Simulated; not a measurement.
Records of electronic-structure calculations.

```cif
data_as
_symmetry_space_group_name_H-M 'P 1'
_symmetry_Int_Tables_number 1
_cell_length_a 3.5802
_cell_length_b 3.5802
_cell_length_c 23.7807
_cell_angle_alpha 90.000
_cell_angle_beta 90.000
_cell_angle_gamma 120.000
_cell_volume 263.98
loop_
_atom_site_label
_atom_site_type_symbol
_atom_site_fract_x
_atom_site_fract_y
_atom_site_fract_z
_atom_site_occupancy
As1 As 0.66667 0.33333 0.37846 1
As2 As 0.33333 0.66667 0.43713 1
As3 As 0.66667 0.33333 0.56287 1
As4 As 0.33333 0.66667 0.62154 1
_calc_subject 'Arsenene bilayer (AA) in a perpendicular field'
_calc_method 'plane-wave DFT, PBE-D3(BJ), built-in PAW (set soft_1); PAW set soft_1 (and 4 further levels or steps)'
_calc_program 'unnamed code'
_calc_settings_of_one_run 'cutoff 420 eV, 18×18×1 k-mesh, smearing width 0.05 eV, 2 layers, stack arsenene bilayer (AA), PAW set soft 1'
_calc_cost '13 runs, 4.3 min in all on 4 threads of Arm Neoverse V2, shared host (the runs of this entry)'
_calc_notes 'The program’s warnings: xc potential rough in thin density. Semilocal functionals give gaps that are too small, and excitons are not included. The field series itself is without spin-orbit coupling.'
_calc_gap_without_field '0.710 eV'
_calc_ionisation_energy_upper_face '4.84 eV'
_calc_electron_affinity_upper_face '4.13 eV'
_calc_equivalent_conductor_thickness_atoms_held '8.00 Å'
_calc_equivalent_conductor_thickness_atoms_relaxed '8.01 Å'
```

[Logs are printed without paths, hosts, clocks, repeated set-up lines and the standing remarks that a program may print on its own settings, such as how far it seeks lower states.]

[Hosts, paths, dates, database ids (printed as entryN), source tags and the programs' standing remarks are cut or masked in the printed files.]

[Maps of the electrostatic potential energy from the program leave out the sawtooth potential of an applied field or a dipole correction, so their vacuum need not be flat; planar profiles and work functions include it.]
